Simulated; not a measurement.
**Simulated STM of silicene, 2 layers, AA**

Aim: Tersoff-Hamann images and vacuum spectra of silicene, 2 layers, AA.

Program: an electronic-structure code. Level of theory: plane-wave DFT, LDA, built-in PAW, in the first sound run; inputs show where later runs differ. Results are calculated unless marked as measured.

Report form: the programs' logs are mostly left out.

## 1. Set-up

The cell holds 4 atoms: 4 Si. Cell: a = 3.870 Å, b = 3.870 Å, c = 38.800 Å, α = 90.0°, β = 90.0°, γ = 120.0°. Vacuum lies along c.

## 2. Relaxing the slab

The starting cell is a guess, so the in-plane lattice and the atoms are relaxed first, with the slab cut off from its images along the normal.

Input file input.yaml:

```yaml
crystal:
  lattice:
    - [3.87, 0.0, 0.0]
    - [-1.935, 3.3515183126, 0.0]
    - [0.0, 0.0, 38.8000000004]
  atoms:
    - { symbol: Si, position: [0.6666666667, 0.3333333333, 0.449742268] }
    - { symbol: Si, position: [0.3333333333, 0.6666666667, 0.4613402062] }
    - { symbol: Si, position: [0.6666666667, 0.3333333333, 0.5386597938] }
    - { symbol: Si, position: [0.3333333333, 0.6666666667, 0.550257732] }
  periodic: [true, true, false]
kpoints:
  mp_grid: { grid: [8, 8, 1] }
hamiltonian:
  xc: lda
scf:
  occupations: { method: fermi_dirac, width: 0.05 }
  convergence: { dr2_threshold: 1.0e-09 }
relax:
  f_tol: 0.015
  max_steps: 90
  cell: {}
output:
  write_potential: true
  write_density: true
  volumetric_format: npy
```

Launch:

```sh
dft run input.yaml --threads 2 --pin off --max-ram 3072MiB --backend cpu --events-out ev --progress --plain --runs-dir out
```

Elapsed: 68 s, on 2 threads of Arm Neoverse N1, shared host; peak memory 0.52 GiB.

The steps of the relaxation:

```
step  energy less that of the first step (eV)  largest force component (eV/Å)  volume (Å³)
   1                                   0.0000                          0.4754       503.25
   2                                  -0.2430                          0.6213       496.69
   3                                  -0.4838                          0.6160       491.20
   4                                  -0.5709                          0.3367       492.72
   5                                  -0.6047                          0.4489       485.32
   6                                  -0.6703                          0.1712       474.33
   7                                  -0.6725                          0.3347       452.33
   8                                  -0.7027                          0.0096       460.90
  9*                                  -0.7017                          0.0092       460.90
  10                                  -0.7018                          0.0041       460.52
 11*                                  -0.7017                          0.0041       460.52
```

Relaxation steps marked * repeat the geometry before them on a plane-wave basis chosen anew for their cell, so energy and pressure can jump there.

The run keeps the 12 symmetry operations that it works with, so distortions that break them were not tested.

```
cell as run  before  after  change
      a (Å)   3.870  3.702  -4.3 %
      b (Å)   3.870  3.702  -4.3 %
```

The atoms that moved most (Å, along periodic axes as changes of fractional coordinates times the final cell, across vacuum about the mean position):

```
atom     dx     dy      dz  length
 Si3  0.000  0.000  -0.664   0.664
 Si2  0.000  0.000   0.664   0.664
 Si1  0.000  0.000   0.144   0.144
 Si4  0.000  0.000  -0.144   0.144
```

The relaxed structure:

```cif
data_structure
_symmetry_space_group_name_H-M 'P 1'
_symmetry_Int_Tables_number 1
_cell_length_a 3.7020
_cell_length_b 3.7020
_cell_length_c 38.8000
_cell_angle_alpha 90.000
_cell_angle_beta 90.000
_cell_angle_gamma 120.000
_cell_volume 460.52
loop_
_atom_site_label
_atom_site_type_symbol
_atom_site_fract_x
_atom_site_fract_y
_atom_site_fract_z
_atom_site_occupancy
Si1 Si 0.66667 0.33333 0.45344 1
Si2 Si 0.33333 0.66667 0.47846 1
Si3 Si 0.66667 0.33333 0.52154 1
Si4 Si 0.33333 0.66667 0.54656 1
```

This step gave:

| Item | Value |
| --- | --- |
| energy at zero smearing | -2432.4295 eV |

The lattice constant a goes from 3.870 to 3.702 Å.

## 3. Band densities for the images

This step: plane-wave DFT, LDA, built-in PAW; Tersoff-Hamann images.

In the Tersoff-Hamann model the current follows the density of the states between the Fermi level and the bias, at the tip's place. That density is a faint tail, so the mesh is dense, empty bands are added and converged tightly, and narrow windows give the spectrum.

The cell differs from the one that the last finished run ended in (c 38.800 → 20.613 Å).

Input file input.yaml:

```yaml
crystal:
  lattice:
    - [3.7020422261, 0.0, 0.0]
    - [-1.851021113, 3.2060626137, 0.0]
    - [0.0, 0.0, 20.6129412689]
  atoms:
    - { symbol: Si, position: [0.6666666667, 0.3333333333, 0.4123623062] }
    - { symbol: Si, position: [0.3333333333, 0.6666666667, 0.4594628112] }
    - { symbol: Si, position: [0.6666666667, 0.3333333333, 0.5405371888] }
    - { symbol: Si, position: [0.3333333333, 0.6666666667, 0.5876376938] }
kpoints:
  mp_grid: { grid: [18, 18, 1] }
hamiltonian:
  xc: lda
scf:
  occupations: { method: fermi_dirac, width: 0.05 }
  convergence: { dr2_threshold: 1.0e-09 }
  n_extra_bands: 10
efield:
  axis: 3
  dipole_correction: true
  ramp_position: 0.97
  ramp_width: 0.06
output:
  band_densities:
    - { e_range: [-1.2, 0] }
    - { e_range: [-2.0, 0] }
    - { e_range: [-2.8, 0] }
    - { e_range: [0, 1.2] }
    - { e_range: [0, 2.0] }
    - { e_range: [0, 2.8] }
    - { e_range: [-3.0, -2.8] }
    - { e_range: [-2.8, -2.6] }
    - { e_range: [-2.6, -2.4] }
    - { e_range: [-2.4, -2.2] }
    - { e_range: [-2.2, -2.0] }
    - { e_range: [-2.0, -1.8] }
    - { e_range: [-1.8, -1.6] }
    - { e_range: [-1.6, -1.4] }
    - { e_range: [-1.4, -1.2] }
    - { e_range: [-1.2, -1.0] }
    - { e_range: [-1.0, -0.8] }
    - { e_range: [-0.8, -0.6] }
    - { e_range: [-0.6, -0.4] }
    - { e_range: [-0.4, -0.2] }
    - { e_range: [-0.2, 0.0] }
    - { e_range: [0.0, 0.2] }
    - { e_range: [0.2, 0.4] }
    - { e_range: [0.4, 0.6] }
    - { e_range: [0.6, 0.8] }
    - { e_range: [0.8, 1.0] }
    - { e_range: [1.0, 1.2] }
    - { e_range: [1.2, 1.4] }
    - { e_range: [1.4, 1.6] }
    - { e_range: [1.6, 1.8] }
    - { e_range: [1.8, 2.0] }
    - { e_range: [2.0, 2.2] }
    - { e_range: [2.2, 2.4] }
    - { e_range: [2.4, 2.6] }
    - { e_range: [2.6, 2.8] }
    - { e_range: [2.8, 3.0] }
  band_residual_tolerance: 0.0001
  dos: { projected: true, e_range: [-5, 4] }
  write_potential: true
  write_density: true
  volumetric_format: npy
```

The job ended after 23 s (2 threads; peak memory 0.48 GiB).

Numbers from this step:

```
energy at zero smearing   : -2432.3973 eV
work function, upper face : 4.820 eV
dipole along the normal   : -7.78e-6 e·Å
decay constant at -1.2 V  : 1.301 Å⁻¹
decay constant at -2 V    : 1.298 Å⁻¹
decay constant at -2.8 V  : 1.301 Å⁻¹
decay constant at +1.2 V  : 1.183 Å⁻¹
decay constant at +2 V    : 1.007 Å⁻¹
decay constant at +2.8 V  : 0.9012 Å⁻¹
```

Tip height over the top atom over a1 and a2. Constant current at the density 9.205e-07 e/Å^3, sample bias +1.2 V.

Ten even steps from '_' (4.947 Å) to '@' (5.045 Å):
```
______..::::--==++++**********++++==--::::..______
____....::----==++++********++++==----::....______
......::----====++++++++++++++====----::......____
..::::----====++++++++++++++++====----::::........
::::----======++++++++++++++======----::::::::::::
------======++++++++++++++++======----------------
========++++++++++++++++++++++====================
++++++++++++++++++++++++++++++++++++++++++++++++++
++++++++++++++++++++++++++++++++++++************++
******++++++++++++++++++++************************
******++++++++++++++++++******####################
##****++++++++++++++++****######%%%%%%%%%%%%%%####
##****++++++++++++++****######%%%%%%@@@@%%%%%%####
****++++++====++++++****####%%%%@@@@@@@@@@%%%%####
**++++==========++++**####%%%%@@@@@@@@@@@@%%%%####
++++============++++**##%%%%@@@@@@@@@@@@@@%%%%##**
++==----------==++++**##%%%%@@@@@@@@@@@@%%%%##**++
==------------==++****##%%@@@@@@@@@@@@@@%%##****++
--::::::::::--==++****##%%@@@@@@@@@@@@%%##****++==
::::....::::--==++****##%%%%@@@@@@%%%%##****++==--
..........::--==++****##%%%%%%%%%%%%##****++==--::
..____....::--==++****##%%%%%%%%%%##****++==--::..
________..::--==++****############****++==--::..__
________..::--==++++**##########**++++==--::..____
______....::--==++++****####****++++==--::....____
```
Columns: a1 from 0 to 0.96; rows upwards: a2 from 0 to 0.96.

Tip height over the top atom over a1 and a2. Constant current at the density 2.252e-03 e/Å^3, sample bias +2.8 V.

Values in Å, 12 rows by 16 columns, each cell a mean:
```
2.89 2.91 2.94 2.98 3.01 3.04 3.06 3.07 3.07 3.05 3.03 3.00 2.96 2.93 2.90 2.89
2.92 2.95 3.00 3.04 3.07 3.10 3.11 3.12 3.11 3.08 3.05 3.01 2.97 2.93 2.90 2.90
2.96 3.00 3.05 3.09 3.12 3.14 3.15 3.14 3.12 3.09 3.05 3.00 2.96 2.93 2.91 2.92
3.00 3.04 3.09 3.12 3.15 3.16 3.16 3.14 3.11 3.07 3.03 2.98 2.94 2.92 2.93 2.95
3.03 3.07 3.11 3.14 3.15 3.16 3.15 3.12 3.09 3.04 2.99 2.95 2.92 2.92 2.94 2.97
3.04 3.07 3.11 3.13 3.13 3.13 3.11 3.07 3.04 2.99 2.95 2.92 2.90 2.92 2.95 2.99
3.03 3.06 3.08 3.09 3.09 3.08 3.05 3.02 2.98 2.94 2.91 2.89 2.89 2.91 2.95 2.99
3.01 3.03 3.04 3.04 3.04 3.02 2.99 2.96 2.93 2.90 2.88 2.88 2.89 2.91 2.95 2.98
2.97 2.98 2.99 2.98 2.97 2.96 2.94 2.92 2.90 2.89 2.88 2.89 2.90 2.91 2.94 2.95
2.93 2.94 2.94 2.93 2.93 2.92 2.92 2.91 2.91 2.91 2.91 2.91 2.91 2.92 2.92 2.93
2.90 2.90 2.90 2.91 2.92 2.93 2.94 2.95 2.95 2.96 2.95 2.94 2.93 2.92 2.91 2.90
2.88 2.89 2.90 2.93 2.95 2.98 3.00 3.01 3.01 3.01 3.00 2.97 2.95 2.93 2.90 2.89
```
Columns: a1 from 0 to 0.96; rows upwards: a2 from 0 to 0.96.

Tip height over the top atom over a1 and a2. Constant current at the density 1.102e-05 e/Å^3, sample bias +2 V.

Ten even steps from '_' (4.966 Å) to '@' (5.019 Å):
```
______..::--==++**####%%%%%%####**++==--::..______
____..::--==++****####%%%%####****++==--::..______
....::----==++**####%%%%%%####**++==----::....____
::::----==++****####%%%%####****++==----::::......
----====++****####%%%%%%####****++====----::::::::
====++++****####%%%%%%%%####****++++====----------
++++******####%%%%%%%%%%####******++++============
******######%%%%%%%%%%%%######******++++++++++++++
**########%%%%%%%%%%%%%%########******************
######%%%%%%%%%%%%%%%%%%%%########################
%%%%%%%%%%%%%%%%%%%%%%%%%%%%%%%%%%%%%%%%%%%%%%%%%%
%%%%%%%%############%%%%%%%%%%%%%%%%%%%%%%%%%%%%%%
%%%%##################%%%%%%%%@@@@@@@@@@@@@@@@%%%%
%%######********######%%%%%%@@@@@@@@@@@@@@@@@@%%%%
####**************####%%%%@@@@@@@@@@@@@@@@@@@@%%%%
******++++++++******##%%%%@@@@@@@@@@@@@@@@@@%%%%##
**++++======++++****##%%%%@@@@@@@@@@@@@@@@%%%%##**
++====----====++++**##%%%%@@@@@@@@@@@@@@%%%%##**++
==----------====++**##%%%%@@@@@@@@@@@@%%%%##**++==
--::::::::----==++**##%%%%@@@@@@@@@@%%%%##**++==--
::......::::--==++**##%%%%@@@@@@@@%%%%##**++==--::
..____....::--==++**##%%%%@@@@@@%%%%##**++==--::..
________..::--==++**##%%%%%%%%%%%%##**++==--::..__
________..::--==++**##%%%%%%%%%%##**++==--::..____
______..::--==++****##%%%%%%%%##****++==--::..____
```
Columns: a1 from 0 to 0.96; rows upwards: a2 from 0 to 0.96.

Tip height over the top atom over a1 and a2. Constant current at the density 2.269e-06 e/Å^3, sample bias -2.8 V.

Values in Å, 12 rows by 16 columns, each cell a mean:
```
4.98 4.98 4.99 5.00 5.01 5.01 5.02 5.02 5.02 5.02 5.01 5.00 4.99 4.99 4.98 4.98
4.98 4.99 5.00 5.02 5.03 5.04 5.04 5.04 5.04 5.03 5.02 5.01 5.00 4.99 4.98 4.98
4.99 5.00 5.02 5.03 5.04 5.05 5.05 5.05 5.04 5.03 5.02 5.00 4.99 4.98 4.98 4.98
5.00 5.02 5.03 5.04 5.05 5.06 5.06 5.05 5.04 5.03 5.01 5.00 4.98 4.98 4.98 4.99
5.01 5.02 5.04 5.05 5.05 5.06 5.05 5.04 5.03 5.01 5.00 4.98 4.98 4.97 4.98 4.99
5.01 5.02 5.04 5.05 5.05 5.05 5.04 5.02 5.01 4.99 4.98 4.97 4.97 4.97 4.98 4.99
5.01 5.02 5.03 5.03 5.03 5.03 5.02 5.00 4.99 4.97 4.96 4.96 4.96 4.97 4.98 4.99
5.00 5.01 5.02 5.02 5.01 5.01 5.00 4.98 4.97 4.96 4.96 4.95 4.96 4.97 4.98 4.99
5.00 5.00 5.00 5.00 5.00 4.99 4.98 4.97 4.96 4.96 4.96 4.96 4.96 4.97 4.98 4.99
4.99 4.99 4.99 4.99 4.98 4.98 4.97 4.97 4.97 4.97 4.97 4.97 4.97 4.97 4.98 4.98
4.98 4.98 4.98 4.98 4.98 4.98 4.98 4.98 4.98 4.98 4.98 4.98 4.98 4.98 4.98 4.98
4.98 4.98 4.98 4.98 4.99 4.99 5.00 5.00 5.00 5.00 5.00 4.99 4.99 4.98 4.98 4.98
```
Columns: a1 from 0 to 0.96; rows upwards: a2 from 0 to 0.96.

Density over a1 and a2. Constant height 5 Å over the top atom, sample bias -2 V.

Ten even steps from '0' (2.01 × 1e-6 e/Å³) to '9' (2.65 × 1e-6 e/Å³):
```
1122233445555555443322211
1222344556666665544322211
2223445667777766544322211
2234556778888776554322222
2344567888988876544322222
3345678899998876543322222
3456788999998876543222222
3456789999998765433221223
4567889999988765432211223
4567899999987654322111223
4567889998876543221111223
4567888888765432211011223
4567788877654322100001223
4566777766543221000001223
4556666655432210000001223
4455555544322100000001223
3444544433221000000001223
3344443332211000000011223
3333333222110000000011222
2222222221111000001111222
2222222211111111111111222
2222222222222222222222222
1111222222222222222222221
1111222233333333333222211
1112223334444444433322211
```
Columns: a1 from 0 to 0.96; rows upwards: a2 from 0 to 0.96.

Local density of states 4 A over the top atom against energy, zero at the Fermi level; values in e/(Å³ eV):

```
energy (eV)  mean over the cell  over Si (atom 4)
      -2.90              4.9e-7            8.9e-7
      -2.70              2.4e-7            4.6e-7
      -2.50              5.1e-7            1.0e-6
      -2.30              5.6e-8            2.1e-9
      -2.10              2.0e-7            4.8e-7
      -1.90              5.9e-7            1.5e-6
      -1.70              2.6e-6            5.6e-6
      -1.50              1.9e-5            2.5e-5
      -1.30              3.2e-5            3.9e-5
      -1.10              3.0e-5            4.0e-5
      -0.90              6.3e-5            8.8e-5
      -0.70              5.8e-6            9.0e-6
      -0.50              2.1e-7            2.9e-7
      -0.30              7.4e-7            1.4e-6
      -0.10              5.7e-7            6.8e-7
       0.10              2.9e-6            4.6e-6
       0.30              1.3e-6            1.4e-6
       0.50              1.6e-7            2.0e-7
       0.70              7.1e-6            9.7e-6
       0.90              5.8e-6            5.6e-6
       1.10              3.3e-5            3.1e-5
       1.30              5.8e-5            5.9e-5
       1.50              7.3e-5            8.6e-5
       1.70              3.1e-5            3.3e-5
       1.90              1.9e-4            2.0e-4
       2.10              4.1e-4            4.5e-4
       2.30              2.6e-4            2.9e-4
       2.50              5.5e-4            6.7e-4
       2.70              2.6e-4            3.4e-4
       2.90              3.2e-4            4.8e-4
```

States from 0 to 2 eV. Table of planar mean of the window's density by height over the top atom:

```
height over the top atom (Å)  planar mean of the window's density (e/Å³)
                        1.50                                      0.0109
                        1.75                                     0.00706
                        2.00                                     0.00445
                        2.25                                     0.00275
                        2.50                                     0.00168
                        2.75                                     0.00102
                        3.00                                      6.1e-4
                        3.25                                      3.7e-4
                        3.50                                      2.2e-4
                        3.75                                      1.3e-4
                        4.00                                      8.0e-5
                        4.25                                      4.9e-5
                        4.50                                      2.9e-5
                        4.75                                      1.8e-5
                        5.00                                      1.1e-5
                        5.25                                      6.8e-6
                        5.50                                      4.2e-6
                        5.75                                      2.6e-6
                        6.00                                      1.6e-6
                        6.25                                      1.0e-6
                        6.50                                      6.6e-7
                        6.75                                      4.2e-7
```

Projected DOS per atom over height of the atomic layer and energy from the Fermi level. Layers: Si Si Si Si from below.

Values in states/eV, 22 rows by 4 columns, each cell a mean:
```
0.43 0.36 0.36 0.43
0.63 0.50 0.50 0.63
0.70 0.53 0.53 0.70
0.86 0.83 0.83 0.86
0.59 0.52 0.52 0.59
0.39 0.30 0.30 0.39
0.62 0.58 0.58 0.62
0.17 0.34 0.34 0.17
0.13 0.24 0.24 0.13
0.20 0.26 0.26 0.20
0.17 0.15 0.15 0.17
0.80 0.18 0.18 0.80
1.09 0.32 0.32 1.09
0.81 0.34 0.34 0.81
0.34 0.29 0.29 0.34
0.29 0.30 0.30 0.29
0.34 0.37 0.37 0.34
0.60 0.64 0.64 0.60
0.48 0.64 0.64 0.48
0.28 0.42 0.42 0.28
0.21 0.29 0.29 0.21
0.52 0.49 0.49 0.52
```
Columns: height of the atomic layer (Å) from 8.5 to 12.1 (not evenly spaced); rows upwards: energy from the Fermi level (eV) from -4.97 to 3.92.

Band density in the ca plane at fractional y = 0.333, with atoms of Si within 0.2 Å of it.

Values in units of 1e-2 Å⁻³, 6 rows by 16 columns, each cell a mean:
```
0.0 0.0 0.0 0.0 0.0 0.5 3.8 5.1 3.3 1.6 3.9 1.9 0.6 0.1 0.0 0.0
0.0 0.0 0.0 0.0 0.0 0.8 7.3 4.1 3.7 2.6 1.9 0.9 0.3 0.1 0.0 0.0
0.0 0.0 0.0 0.0 0.0 0.7 6.4 4.8 3.7 2.3 2.8 1.2 0.3 0.1 0.0 0.0
0.0 0.0 0.0 0.0 0.0 0.4 2.6 4.2 3.1 1.4 3.7 2.4 0.9 0.1 0.0 0.0
0.0 0.0 0.0 0.0 0.0 0.2 0.7 1.7 2.3 1.0 2.3 3.1 1.5 0.2 0.0 0.0
0.0 0.0 0.0 0.0 0.0 0.2 1.0 2.2 2.5 1.0 2.6 3.0 1.3 0.2 0.0 0.0
```
Columns run along c (16.0 Å, from fractional 0.05 to 0.83 of the cell), rows up along a (3.7 Å). Atoms in or near the plane, at fractional coordinates: Si at (0.41, 0.67), Si at (0.54, 0.67).

Band density in the ca plane at fractional y = 0.333, with atoms of Si within 0.2 Å of it.

Values in Å⁻³, 6 rows by 16 columns, each cell a mean:
```
0.00 0.00 0.00 0.00 0.00 0.01 0.06 0.10 0.06 0.04 0.07 0.04 0.01 0.00 0.00 0.00
0.00 0.00 0.00 0.00 0.00 0.01 0.12 0.07 0.06 0.06 0.04 0.02 0.01 0.00 0.00 0.00
0.00 0.00 0.00 0.00 0.00 0.01 0.11 0.09 0.07 0.05 0.05 0.03 0.01 0.00 0.00 0.00
0.00 0.00 0.00 0.00 0.00 0.01 0.05 0.08 0.06 0.03 0.07 0.05 0.02 0.00 0.00 0.00
0.00 0.00 0.00 0.00 0.00 0.00 0.01 0.04 0.04 0.02 0.04 0.06 0.03 0.00 0.00 0.00
0.00 0.00 0.00 0.00 0.00 0.00 0.02 0.05 0.05 0.02 0.05 0.06 0.02 0.00 0.00 0.00
```
Columns run along c (16.0 Å, from fractional 0.05 to 0.83 of the cell), rows up along a (3.7 Å). Atoms in or near the plane, at fractional coordinates: Si at (0.41, 0.67), Si at (0.54, 0.67).

Band density in the ca plane at fractional y = 0.333, with atoms of Si within 0.2 Å of it.

Values in Å⁻³, 6 rows by 16 columns, each cell a mean:
```
0.00 0.00 0.00 0.00 0.00 0.01 0.07 0.12 0.08 0.05 0.10 0.05 0.01 0.00 0.00 0.00
0.00 0.00 0.00 0.00 0.00 0.01 0.12 0.08 0.08 0.07 0.05 0.03 0.01 0.00 0.00 0.00
0.00 0.00 0.00 0.00 0.00 0.01 0.11 0.10 0.08 0.06 0.07 0.04 0.01 0.00 0.00 0.00
0.00 0.00 0.00 0.00 0.00 0.01 0.05 0.10 0.08 0.05 0.10 0.06 0.02 0.00 0.00 0.00
0.00 0.00 0.00 0.00 0.00 0.00 0.02 0.05 0.06 0.03 0.06 0.07 0.03 0.00 0.00 0.00
0.00 0.00 0.00 0.00 0.00 0.00 0.02 0.06 0.06 0.03 0.07 0.07 0.02 0.00 0.00 0.00
```
Columns run along c (16.0 Å, from fractional 0.05 to 0.83 of the cell), rows up along a (3.7 Å). Atoms in or near the plane, at fractional coordinates: Si at (0.41, 0.67), Si at (0.54, 0.67).

By hand: a state at energy E under a flat barrier decays with κ = 0.512 √(barrier in eV) Å⁻¹. For the window at +1.2 V the mean barrier is 4.82 − (+0.60) = 4.22 eV, so κ = 1.05 Å⁻¹ for states at the zone centre; the fit gives 1.18 Å⁻¹. It is larger, as for states with momentum along the surface, which decay faster.

Over the biases and setpoints the corrugation runs from 0.053 to 0.44 Å.

[end of part 1 of 2]

[Logs are printed without paths, hosts, clocks, repeated set-up lines and the standing remarks that a program may print on its own settings, such as how far it seeks lower states.]

[Hosts, paths, dates, database ids (printed as entryN), source tags and the programs' standing remarks are cut or masked in the printed files.]
